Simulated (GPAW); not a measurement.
# Calculated records

**1T-GeCl2 monolayer in an electric field**

The cell holds 3 atoms: 2 Cl and 1 Ge. Cell: a = 3.929 Å, b = 3.929 Å, c = 18.941 Å, α = 90.0°, β = 90.0°, γ = 120.0°. Vacuum lies along c.

```
method                                                                              : GPAW, PAW setups; slab in vacuum (and 2 further levels or steps)
program                                                                             : GPAW 26.7.0
settings of one run                                                                 : mode pw, cutoff 400 eV, PBE, k mesh (12, 12), fermi-dirac smearing, smearing width 0.05 eV, nbands 200, dipole on, probe 5.8 Å, vac 8 Å
cost                                                                                : 10 runs, 12 min in all on 1 thread of Intel Xeon Platinum 8488C (Sapphire Rapids), shared host (the runs of this entry)
notes                                                                               : The layer’s cell and atoms come from the relaxation; spin-orbit coupling and temperature are left out.
work function, upper and lower face (Fermi level placed in the gap by the smearing) : 5.369 and 5.363 eV
ionisation energy from the upper face (highest filled level on the mesh)            : 7.03 eV
electron affinity from the upper face (lowest empty Kohn-Sham level on the mesh)    : 4.41 eV
dipole along the normal                                                             : 1.8e-4 e Å, near the numerical noise
induced dipole per field                                                            : 0.310 e Å per V/Å
out-of-plane polarisability per area, α/(ε0 A)                                      : 4.19 Å
```

The field induces 0.310 e Å per V/Å, a polarisable thickness α/(ε0 A) of 4.19 Å beside 2.94 Å between the outermost nuclei. A perfect conductor would give the distance between its two image planes; a dielectric of thickness t gives t(1 - 1/ε). The levels nearest the Fermi level on the mesh lie 2.62 eV apart, so the slab is gapped there: the smearing puts the Fermi level inside the gap, and from either face the ionisation energy is the work function plus 1.7 eV. Both are Kohn-Sham levels on the mesh, and semilocal gaps are too small, so the affinity tends to come out too large and the ionisation energy too small.

[Logs are printed without paths, hosts, clocks, repeated set-up lines and the standing remarks that a program may print on its own settings, such as how far it seeks lower states.]

[Hosts, paths, dates, database ids (printed as entryN), source tags and the programs' standing remarks are cut or masked in the printed files.]
